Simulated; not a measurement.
# Al(100) / 6.0 Å vacuum / Pd(100): current against voltage

Wanted: I(V), the biased transmission and the potential profile of Al(100) / 6.0 Å vacuum / Pd(100).

Program: an electronic-structure code. Level of theory: plane-wave DFT, LDA, PAW files; density and current solved under bias between two reservoirs (Landauer), atoms on ideal sites; PAW set soft_1. Results are calculated unless marked as measured.

**1. The structure**

The cell holds 26 atoms: 12 Al and 14 Pd. Cell: a = 2.862 Å, b = 2.862 Å, c = 65.610 Å, α = 90.0°, β = 90.0°, γ = 90.0°. It derives from Al and Pd. Regions: left lead, 12 atoms (12 Al); right lead, 14 atoms (14 Pd). Vacuum lies along c.

**2. The bias sweep**

The density is solved on a 7×7 mesh with one point along the slab's normal, since vacuum closes the cell; the transmission takes a finer 14×14 mesh, because tunnelling weighs small parts of the zone. The current is taken at 300 K, and the energy step of 0.036 eV resolves that Fermi function; the density is filled with the wider smearing of 0.1 eV, which the coarser mesh needs. The outer part of each lead acts as a reservoir. Both signs of the bias are run because the two electrodes differ.

Input file input.yaml:

```yaml
crystal:
  lattice:
    - [2.862347037, 0.0, 0.0]
    - [0.0, 2.862347037, 0.0]
    - [0.0, 0.0, 65.6102715549]
  atoms:
    - { symbol: Al, position: [0.0, 0.0, 0.1066906116] }
    - { symbol: Al, position: [0.5, 0.5, 0.1375392113] }
    - { symbol: Al, position: [0.0, 0.0, 0.1683878109] }
    - { symbol: Al, position: [0.5, 0.5, 0.1992364106] }
    - { symbol: Al, position: [0.0, 0.0, 0.2300850102] }
    - { symbol: Al, position: [0.5, 0.5, 0.2609336098] }
    - { symbol: Al, position: [0.0, 0.0, 0.2917822095] }
    - { symbol: Al, position: [0.5, 0.5, 0.3226308091] }
    - { symbol: Al, position: [0.0, 0.0, 0.3534794088] }
    - { symbol: Al, position: [0.5, 0.5, 0.3843280084] }
    - { symbol: Al, position: [0.0, 0.0, 0.4151766081] }
    - { symbol: Al, position: [0.5, 0.5, 0.4460252077] }
    - { symbol: Pd, position: [0.5, 0.5, 0.5374743034] }
    - { symbol: Pd, position: [0.0, 0.0, 0.564846233] }
    - { symbol: Pd, position: [0.5, 0.5, 0.5922181626] }
    - { symbol: Pd, position: [0.0, 0.0, 0.6195900922] }
    - { symbol: Pd, position: [0.5, 0.5, 0.6469620219] }
    - { symbol: Pd, position: [0.0, 0.0, 0.6743339515] }
    - { symbol: Pd, position: [0.5, 0.5, 0.7017058811] }
    - { symbol: Pd, position: [0.0, 0.0, 0.7290778107] }
    - { symbol: Pd, position: [0.5, 0.5, 0.7564497403] }
    - { symbol: Pd, position: [0.0, 0.0, 0.7838216699] }
    - { symbol: Pd, position: [0.5, 0.5, 0.8111935995] }
    - { symbol: Pd, position: [0.0, 0.0, 0.8385655292] }
    - { symbol: Pd, position: [0.5, 0.5, 0.8659374588] }
    - { symbol: Pd, position: [0.0, 0.0, 0.8933093884] }
kpoints:
  mp_grid: { grid: [7, 7, 1] }
hamiltonian:
  xc: lda
  pseudopotentials: { kind: paw, paw: { folder: soft_1 }, xc_functional: pbe }
scf:
  occupations: { method: fermi_dirac, width: 0.1 }
  max_iter: 80
output:
  current_voltage:
    leads: [[5, 7], [18, 20]]
    bias: [0.3, -0.3, 0.6, -0.6]
    kmesh: [14, 14]
    de: 0.036
    electrode_ends: [11, 12]
  write_potential: true
  write_density: true
  volumetric_format: npy
  elf: true
```

Started as:

```
$ dft run input.yaml --threads 4 --pin off --max-ram 15360MiB --backend cpu --events-out ev --progress --plain --runs-dir out
```

Numbers of over 12 decimals in the logs are rounded to 6 here.

Log:

```text
Engine: dft, x86_64-unknown-linux-gnu
Pseudopotentials: kind: paw
Pseudopotential: Al, paw, valence charge 3, recommended cutoff 420 eV (normal), soft_1/Al.paw
Pseudopotential: Pd, paw, valence charge 18, recommended cutoff 420 eV (normal), soft_1/Pd.paw
Functional definition: SPW92
  exchange = slater_x
  correlation = pw_c
Crystal: 26 atoms, lattice volume = 537.547 Å³
Basis set: ecut = 420 eV, 10519 PW (Γ)
Bands: 173, of which v1, the nominal top of the filled ones, is band 144 counted from 1 (143 counted from 0)
Symmetry: 8 space group operations
Space group: P4mm (ITA 99), of the structure as read, at distance tolerance 8.1e-5 Å
k-points: 10 of 49
Non-local potential: Al, projectors of the file, l = 0: 2, l = 1: 2, l = 2: 1
Non-local potential: Pd, projectors of the file, l = 0: 2, l = 1: 2, l = 2: 2, l = 3: 1
PAW form: soft (Blöchl's): semilocal exchange-correlation on the pseudo side does not see the compensation charge
PAW frozen core: Al, regenerated for the run's functional, and the local potential with it (the file was generated under x = pbe(κ = 0.804, μ = 0.219515), c = pbe(β = 0.066725))
PAW frozen core: Pd, regenerated for the run's functional, and the local potential with it (the file was generated under x = pbe(κ = 0.804, μ = 0.219515), c = pbe(β = 0.066725))
PAW one-centre angular grid: Al, 110 points (default); XC on 64 Gauss nodes
PAW one-centre angular grid: Pd, 590 points (default); XC on 64 Gauss nodes
Initial wavefunctions: pseudopotential atomic-orbital guess
Functional: x = slater, c = lda
SCF iter   1: F=—  HF=-102035.921073 eV  |F-HF|=—  |Δ(HF+E_count)|=         —  Δρ=2.21e-1  dr2=3.43e4  ethr=3.10e-3  ⟨swp⟩=8.7  Hψ=8237  notcnv=0
preconditioner: auto → LDOS  [metal: Δε(μ)=0.021 eV  Ē_g=4.865 eV  σ=0.100 eV  W_gap=0.05  n_scr=142 (ndim 8)  ℏωp=21.2 eV  f_vac=0.211  D(μ)=29.18/eV (n_scr^D=288)  β→1.0]
SCF iter   2: F=—  HF=-102008.842129 eV  |F-HF|=—  |Δ(HF+E_count)|=    2.71e1  Δρ=1.51e-1  dr2=3.81e2  ethr=3.10e-3  ⟨swp⟩=4.0  Hψ=4899  notcnv=0  defer=3
SCF iter   3: F=—  HF=-101976.964753 eV  |F-HF|=—  |Δ(HF+E_count)|=    3.19e1  Δρ=2.67e-2  dr2=4.07e1  ethr=3.10e-3  ⟨swp⟩=3.1  Hψ=4614  notcnv=0  defer=41
SCF iter   4: F=—  HF=-101976.242288 eV  |F-HF|=—  |Δ(HF+E_count)|=   7.22e-1  Δρ=1.21e-2  dr2=6.61e0  ethr=3.10e-3  ⟨swp⟩=2.4  Hψ=2611  notcnv=0  defer=53
SCF iter   5: F=—  HF=-101976.204151 eV  |F-HF|=—  |Δ(HF+E_count)|=   3.81e-2  Δρ=3.98e-3  dr2=1.36e0  ethr=2.29e-3  ⟨swp⟩=1.2  Hψ=1739  notcnv=0  defer=63
SCF iter   6: F=—  HF=-101976.183779 eV  |F-HF|=—  |Δ(HF+E_count)|=   2.04e-2  Δρ=2.18e-3  dr2=1.41e-1  ethr=4.71e-4  ⟨swp⟩=1.3  Hψ=1757  notcnv=0  defer=71
SCF iter   7: F=—  HF=-101976.176879 eV  |F-HF|=—  |Δ(HF+E_count)|=   6.90e-3  Δρ=1.01e-3  dr2=2.05e-2  ethr=4.90e-5  ⟨swp⟩=2.0  Hψ=2309  notcnv=0  defer=71
SCF iter   8: F=—  HF=-101976.176170 eV  |F-HF|=—  |Δ(HF+E_count)|=   7.09e-4  Δρ=3.38e-4  dr2=3.66e-3  ethr=7.12e-6  ⟨swp⟩=1.3  Hψ=1825  notcnv=0  defer=71
SCF iter   9: F=—  HF=-101976.176178 eV  |F-HF|=—  |Δ(HF+E_count)|=   8.44e-6  Δρ=1.01e-4  dr2=4.19e-4  ethr=1.27e-6  ⟨swp⟩=1.6  Hψ=1718  notcnv=0  defer=71
SCF iter  10: F=—  HF=-101976.176190 eV  |F-HF|=—  |Δ(HF+E_count)|=   1.13e-5  Δρ=4.20e-5  dr2=3.80e-5  ethr=1.45e-7  ⟨swp⟩=2.0  Hψ=2312  notcnv=0  defer=71
SCF iter  11: F=—  HF=-101976.175892 eV  |F-HF|=—  |Δ(HF+E_count)|=   2.98e-4  Δρ=2.48e-5  dr2=6.26e-6  ethr=1.32e-8  ⟨swp⟩=2.0  Hψ=2456  notcnv=0  defer=71
SCF iter  12: F=—  HF=-101976.175891 eV  |F-HF|=—  |Δ(HF+E_count)|=   4.13e-7  Δρ=1.30e-5  dr2=2.01e-6  ethr=2.17e-9  ⟨swp⟩=2.1  Hψ=2466  notcnv=0  defer=71
SCF iter  13: F=—  HF=-101976.175891 eV  |F-HF|=—  |Δ(HF+E_count)|=   5.72e-8  Δρ=8.50e-6  dr2=7.17e-7  ethr=6.97e-10  ⟨swp⟩=2.0  Hψ=2475  notcnv=0  defer=71
SCF iter  14: F=-101976.175891 eV  HF=-101976.175891 eV  |F-HF|=8.65e-8  |Δ(HF+E_count)|=   5.83e-8  Δρ=3.04e-6  dr2=9.81e-8  ethr=3.47e-11  ⟨swp⟩=13.9  Hψ=6712  notcnv=0
SCF 1 converged in 14 iterations: F = -101976.175891 eV  dr2 = 9.81e-8
  greatest PAW one-centre occupation: 0.999 electrons in one spin orbital (limit 2), on the Pd atom at site 17 (counted from 0), in its partial waves of l = 0
bias +0 V, iteration  1: dr2 6.30e-1 eV, mean Fermi level 9.0931 eV
bias +0 V, iteration  2: dr2 4.31e-3 eV, mean Fermi level 9.0868 eV
bias +0 V, iteration  3: dr2 2.68e-3 eV, mean Fermi level 9.0876 eV
bias +0 V, iteration  4: dr2 4.95e-4 eV, mean Fermi level 9.0877 eV
bias +0 V, iteration  5: dr2 8.52e-5 eV, mean Fermi level 9.0876 eV
bias +0 V, iteration  6: dr2 1.94e-5 eV, mean Fermi level 9.0876 eV
bias +0 V, iteration  7: dr2 1.96e-6 eV, mean Fermi level 9.0876 eV
bias +0 V, iteration  8: dr2 4.28e-7 eV, mean Fermi level 9.0876 eV
bias +0 V, iteration  9: dr2 1.39e-7 eV, mean Fermi level 9.0876 eV
bias +0 V, iteration 10: dr2 2.80e-8 eV, mean Fermi level 9.0876 eV
bias +0.3 V, iteration  1: dr2 1.27e2 eV, mean Fermi level 9.1845 eV
bias +0.3 V, iteration  2: dr2 1.10e1 eV, mean Fermi level 9.1158 eV
bias +0.3 V, iteration  3: dr2 3.54e-1 eV, mean Fermi level 9.0981 eV
bias +0.3 V, iteration  4: dr2 1.52e-2 eV, mean Fermi level 9.0916 eV
bias +0.3 V, iteration  5: dr2 2.38e-6 eV, mean Fermi level 9.0899 eV
bias +0.3 V, iteration  6: dr2 9.09e-6 eV, mean Fermi level 9.0899 eV
bias +0.3 V, iteration  7: dr2 2.35e-6 eV, mean Fermi level 9.0900 eV
bias +0.3 V, iteration  8: dr2 3.08e-7 eV, mean Fermi level 9.0900 eV
bias +0.3 V, iteration  9: dr2 2.40e-8 eV, mean Fermi level 9.0900 eV
bias -0.3 V, iteration  1: dr2 1.34e-3 eV, mean Fermi level 9.0852 eV
bias -0.3 V, iteration  2: dr2 2.33e-4 eV, mean Fermi level 9.0857 eV
bias -0.3 V, iteration  3: dr2 1.44e-5 eV, mean Fermi level 9.0861 eV
bias -0.3 V, iteration  4: dr2 4.75e-7 eV, mean Fermi level 9.0862 eV
bias -0.3 V, iteration  5: dr2 2.31e-7 eV, mean Fermi level 9.0862 eV
bias -0.3 V, iteration  6: dr2 5.60e-8 eV, mean Fermi level 9.0862 eV
bias +0.6 V, iteration  1: dr2 6.00e-3 eV, mean Fermi level 9.0903 eV
bias +0.6 V, iteration  2: dr2 9.89e-4 eV, mean Fermi level 9.0913 eV
bias +0.6 V, iteration  3: dr2 1.65e-4 eV, mean Fermi level 9.0920 eV
bias +0.6 V, iteration  4: dr2 3.05e-6 eV, mean Fermi level 9.0921 eV
bias +0.6 V, iteration  5: dr2 2.75e-7 eV, mean Fermi level 9.0921 eV
bias +0.6 V, iteration  6: dr2 1.22e-7 eV, mean Fermi level 9.0921 eV
bias +0.6 V, iteration  7: dr2 2.15e-8 eV, mean Fermi level 9.0921 eV
bias -0.6 V, iteration  1: dr2 7.19e-3 eV, mean Fermi level 9.0832 eV
bias -0.6 V, iteration  2: dr2 1.43e-3 eV, mean Fermi level 9.0844 eV
bias -0.6 V, iteration  3: dr2 1.94e-5 eV, mean Fermi level 9.0850 eV
bias -0.6 V, iteration  4: dr2 1.27e-6 eV, mean Fermi level 9.0852 eV
bias -0.6 V, iteration  5: dr2 5.78e-7 eV, mean Fermi level 9.0852 eV
bias -0.6 V, iteration  6: dr2 1.51e-7 eV, mean Fermi level 9.0852 eV
bias -0.6 V, iteration  7: dr2 4.09e-8 eV, mean Fermi level 9.0852 eV
transmission: 131 of 1260 steps passed
transmission: 255 of 1260 steps passed
[...]
transmission: 1260 of 1260 steps passed
WARN: The output density's exchange-correlation potential varies sharply where the density is thin. Do not read a vacuum level from v_tot or v_xc, or from such a field of the output density. On a cell that repeats whose density bears no net charge and no dipole along the vacuum's axis use v_es (v_loc + v_h of the components); under efield.dipole_correction with no amplitude use v_es + v_field, which holds any externa [...]
SCF converged after 14 iterations
Free energy (F): -101976.175891 eV
Harris-Foulkes:  -101976.175891 eV  (|F-HF|=8.65e-8)
Internal energy: -101975.280946 eV  (E = F + TS)
E sigma→0 (E₀):  -101975.728419 eV
Entropy (-TS):   -0.894945 eV (-34.421 meV/atom)
Fermi energy:    9.090699 eV
--- Per-component energies (eV) ---
  E_band       = -4418.184136
  E_kinetic    = 6539.201959
  E_local      = -2274669.446714  (includes V_loc(G=0)·N_el)
  E_nonlocal   = 5397.279090
  E_hartree    = 1133577.938158
  E_xc         = -2370.654267
  E_vxc        = -2794.454303  (∫ρ·V_xc dr)
  E_paw        = -56903.285155  (= ΣΔE_a)
  E_vpaw       = -6046.696804  (= ΣTr[D̂ρ^β])
  E_aug_tail   = 0.002700  (compensation charges beyond the density's cutoff)
  E_ewald      = 1086443.484405
  E_core_change = 10.198878  (= ΣΔE_core)
  E_smearing   = -0.894945  (= −TS)
  E_closure    = 0.000000  (closes the sum)
  Σ components = -101976.175891   (vs F -101976.175891, Δ=0.00e0)
--- Band table (eV; the first three rows and the last of 10) ---
  k-point 0: bands = [... 140 lower, 8.9479, 8.9810, 8.9810, 9.0220, 9.0436, 9.2010, 9.2010, 9.3351, ... 25 higher]
  k-point 1: bands = [... 140 lower, 8.8127, 8.8599, 8.9068, 9.0461, 9.1689, 9.2226, 9.2435, 9.2567, ... 25 higher]
  k-point 2: bands = [... 140 lower, 8.5308, 8.6246, 8.8033, 8.8540, 8.8932, 9.0028, 9.0061, 9.0572, ... 25 higher]
  k-point 9: bands = [... 140 lower, 8.9660, 9.0703, 9.0886, 9.1834, 9.1894, 9.3387, 9.5346, 9.5514, ... 25 higher]
--- Current–voltage curve ---
  leads      : [5, 7] from 7.00 to 29.26 and [18, 20] from 35.26 to 58.61 Å, reservoirs outside 21.17 and 43.75
  electrodes : end at 29.26 and 35.26 Å
  density    : 219 bands, filled at a thermal energy of 1.000e-1 eV; current at 300 K
  bias (V)   current (A)   every other point   every other energy   edges, levels   drop (V)   electrons moved   misfit (meV)   iterations
        +0      0.0000e0            0.0000e0             0.0000e0        0.0000e0     +0.000            0.00e0           60.9   10
      +0.3     1.4179e-7           1.2143e-7            1.4199e-7       2.5054e-9     +0.299           4.39e-3           61.7   9
      -0.3    -1.9199e-7          -2.0405e-7           -1.9086e-7       5.9470e-9     -0.296          -4.36e-3           61.4   6
      +0.6     3.2579e-7           2.2656e-7            3.2587e-7      2.4073e-10     +0.598           8.78e-3           62.2   7
      -0.6    -4.2117e-7          -4.5869e-7           -4.2161e-7       7.6613e-9     -0.593          -8.70e-3           61.7   7
  At 0 V the conductance is 4.7635e-7 S, 5.8141e12 S/m².
```

It took 6.8 min on 4 threads of Intel Xeon Platinum 8375C at 2.90GHz (Ice Lake), shared host; peak memory 3.1 GiB; 24 min of CPU time.

This step gave:

| Quantity | Value |
| --- | --- |
| free energy | -101976.1759 eV |
| energy at zero smearing | -101975.7284 eV |
| Fermi energy | 9.091 eV |
| conductance at 0 V | 5.81e12 S/m² |
| conductance at 0 V per cell | 0.006148 G₀ |
| current at 0.3 V | 1.42e-7 A |
| voltage drop at 0.3 V | 0.2991 V |
| current at -0.3 V | -1.92e-7 A |
| voltage drop at -0.3 V | -0.2965 V |
| current at 0.6 V | 3.26e-7 A |
| voltage drop at 0.6 V | 0.5983 V |
| current at -0.6 V | -4.21e-7 A |
| voltage drop at -0.6 V | -0.5927 V |
| cell area | 8.193 Å² |
| I/V at the lowest positive bias, per cell | 0.006100 G₀ |

Cell area 8.193 Å². The current through one cell, I by bias:

```tsv
bias (V)	current through one cell, I (nA)
-0.600	-421
-0.300	-192
0.000	0
0.300	142
0.600	326
```

Curves for up to five of the biases; the window between the two Fermi levels is ±V/2. Table of transmission per spin, zone mean by energy, zero at the mean Fermi level; read off at these points:

```tsv
energy (eV)	0 V	0.3 V	-0.3 V	0.6 V	-0.6 V
-0.576	-	-	-	0.00308	0.00881
-0.504	-	-	-	0.00327	0.00871
-0.396	-	0.00621	0.00552	0.00345	0.00683
-0.324	-	0.00684	0.0166	0.00366	0.00634
-0.252	0.00538	0.00701	0.00620	0.00576	0.00630
-0.180	0.0137	0.00505	0.00654	0.00585	0.00868
-0.072	0.00573	0.00510	0.00699	0.00531	0.0102
0.000	0.00608	0.00654	0.00836	0.00511	0.00853
0.072	0.00806	0.00575	0.00854	0.00592	0.00859
0.180	0.00934	0.00643	0.00793	0.00619	0.00912
0.252	0.0118	0.00715	0.00837	0.00639	0.0100
0.324	-	0.0100	0.00889	0.00696	0.00945
0.396	-	0.0140	0.00911	0.00787	0.00952
0.504	-	-	-	0.0102	0.0107
0.576	-	-	-	0.0102	0.0158
```

Open channels of the leads at 0 V, zone mean against energy, zero at the Fermi level:

```tsv
energy (eV)	channels left	channels right
-0.288	1.62	2.53
-0.252	1.64	2.51
-0.216	1.56	2.57
-0.180	1.60	2.55
-0.144	1.60	2.46
-0.108	1.62	2.11
-0.072	1.66	1.95
-0.036	1.74	1.84
0.000	1.70	1.76
0.036	1.58	1.66
0.072	1.70	1.45
0.108	1.70	1.43
0.144	1.68	1.43
0.180	1.72	1.35
0.216	1.71	1.27
0.252	1.63	1.07
0.288	1.63	0.985
```

The Hartree potential energy less that at 0 V, planar mean by z:

```tsv
z (Å)	0.3 V (eV)	-0.3 V (eV)	0.6 V (eV)	-0.6 V (eV)
0	0.00309	-0.0116	0.00682	-0.0254
5	0.138	-0.147	0.276	-0.294
10	0.152	-0.148	0.304	-0.297
15	0.152	-0.154	0.304	-0.307
20	0.152	-0.146	0.303	-0.292
25	0.152	-0.150	0.303	-0.300
30	0.153	-0.151	0.306	-0.301
35	-0.148	0.149	-0.297	0.298
40	-0.147	0.148	-0.295	0.296
45	-0.147	0.148	-0.295	0.296
50	-0.147	0.148	-0.295	0.297
55	-0.148	0.149	-0.296	0.298
60	-0.144	0.143	-0.286	0.287
65	-0.0138	0.00617	-0.0269	0.0104
```

Electrostatic potential energy in the ca plane at fractional y = 0.000, with atoms of Al and Pd within 0.2 Å of it. With pseudopotentials it is smooth inside the atoms' cores, unlike the true potential.

Ten even steps from '0' (-31 eV) to '9' (14 eV), each cell a mean:
```
78999866885789999999999999999999950000699985
88999875555889999999999999999999973114899997
88888887778898899999999999999999997668999999
98888998888998889999999999999999999999999999
98888988888998889999999999999999998888999999
88889886557889999999999999999999985336899998
78999865765789999999999999999999961001799996
78999856995689999999999999999999940000599984
```
Columns run along c (16.0 Å, from fractional 0.37 to 0.61 of the cell; values clipped at the 3rd and 97th percentile), rows up along a (2.9 Å). Atoms in or near the plane, at fractional coordinates: Al at (0.42, 0.00), Pd at (0.56, 0.00).

ELF in the ca plane at fractional y = 0.000, with atoms of Al and Pd within 0.2 Å of it. It is the smooth field of the valence electrons, not physical close to the nuclei.

Ten even steps from '0' (0.00) to '9' (0.74), each cell a mean:
```
75334662113653332210000000011122245345422225
76545786347765555421000000011222234554322223
77667788888777888642000000012222223333222222
77788777888778999742000000112222222222222222
77777778888778998742000000112222222332222222
76556787668766776531000000011222224553222222
75434673115754443211000000011122245445322224
64324651422653222110000000011122255335422225
```
Columns run along c (16.0 Å, from fractional 0.37 to 0.61 of the cell), rows up along a (2.9 Å). Atoms in or near the plane, at fractional coordinates: Al at (0.42, 0.00), Pd at (0.56, 0.00).

Valence density in the ca plane at fractional y = 0.000, with atoms of Al and Pd within 0.2 Å of it. It is the smooth field of the valence electrons, not physical close to the nuclei.

Ten steps, logarithmic in the rise over the least value, from '0' (0 e/Å³) to '9' (15 e/Å³), each cell a mean:
```
11111111001111100000000000000011248997421124
11111111111111110000000000000111235775311123
11111111111111111000000000000111123433211112
11111111111111111000000000001122112222122211
11111111111111111000000000001112122222212212
11111111111111111000000000000111124554211122
11111111111111110000000000000011247886321124
11111111001111100000000000000011258998421125
```
Columns run along c (16.0 Å, from fractional 0.37 to 0.61 of the cell), rows up along a (2.9 Å). Atoms in or near the plane, at fractional coordinates: Al at (0.42, 0.00), Pd at (0.56, 0.00).

The biased cycles converged, and the potential of a lead differs from one period to the next by at most 62 meV, more than the few hundredths of an eV wanted.

By hand: at 0.6 V the transmission averages 0.00676 per spin between −V/2 and V/2, so I ≈ G0 T V = 7.748×10⁻⁵ S × 0.00676 × 0.6 V = 3.1e-7 A, against 3.3e-7 A from the program's sum.

**3. Differences of the sweep**

This step: plane-wave DFT, LDA, PAW files; density and current solved under bias between two reservoirs (Landauer), differences of the sweep; PAW set soft_1.

dI/dV by differences against bias:

```tsv
bias (V)	dI/dV by differences (G0 a cell)
-0.450	0.00986
-0.150	0.00826
0.150	0.0061
0.450	0.00792
```

Rectification, by row:

```tsv
|V| (V)	I(+V) / |I(-V)|
0.3	0.7385
0.6	0.7735
```

**4. The same junction, with changed settings**

A repeat with a deliberate mistake in the input, to see how the program answers it.

This step: plane-wave DFT, LDA, PAW files; density and current solved under bias between two reservoirs (Landauer), atoms on ideal sites; changed: scf.occupations = {"method": "fixed"}.

Edit input.yaml of step 2 so:

```diff
@@ -38,3 +38,3 @@
 scf:
-  occupations: { method: fermi_dirac, width: 0.1 }
+  occupations: { method: fixed }
   max_iter: 80
@@ -50,2 +50 @@
   volumetric_format: npy
-  elf: true
```

Log:

```text
Error: output.current_voltage with scf.occupations: <method: fixed | width below 1e-15 eV> — under bias the two reservoirs' levels fill the states, whatever their spin; fill the SCF by a smearing with no lock, or drop output.current_voltage
```

It took 0.02 s on 4 threads; peak memory 0.042 GiB.

The program refused the input before any cycle.

The program's message: “Error: output.current_voltage with scf.occupations: <method: fixed | width below 1e-15 eV> — under bias the two reservoirs' levels fill the states, whatever their spin; fill the SCF by a smearing with …”

The change that led to it: scf.occupations = {"method": "fixed"}.

**5. What came out**

| Item | Value |
| --- | --- |
| conductance at 0 V | 5.8e12 S/m² |
| current density at -0.6 V | -5.14e12 A/m² |
| current density at -0.3 V | -2.34e12 A/m² |
| current density at 0.3 V | 1.73e12 A/m² |
| current density at 0.6 V | 3.98e12 A/m² |
| voltage drop at 0.6 V | 0.598 V |

What this shows: The junction passes 4.0e12 A/m² at 0.6 V and has a conductance of 5.8e12 S/m² at 0 V. With 0.0061 G0 per surface cell the junction is in the tunnelling regime. 99.7 % of the bias falls between the cuts in the two leads at 0.6 V, the rest at the reservoirs. From 0.3 to 0.6 V in size, I/V changes by a factor of 1.1 on the positive branch (near linear) and 1.1 on the negative one (near linear). The leads' potential fails to repeat by up to 62 meV, more than the few hundredths of an eV wanted. On every other k-point the current differs by up to 30 % (at 0.6 V), so the mesh isn't converged. Pd(100) is stretched by 4.1 % in plane to fit Al(100), at its own atomic volume.

[Logs are printed without paths, hosts, clocks, repeated set-up lines and the standing remarks that a program may print on its own settings, such as how far it seeks lower states.]

[Hosts, paths, dates, database ids (printed as entryN), source tags and the programs' standing remarks are cut or masked in the printed files.]
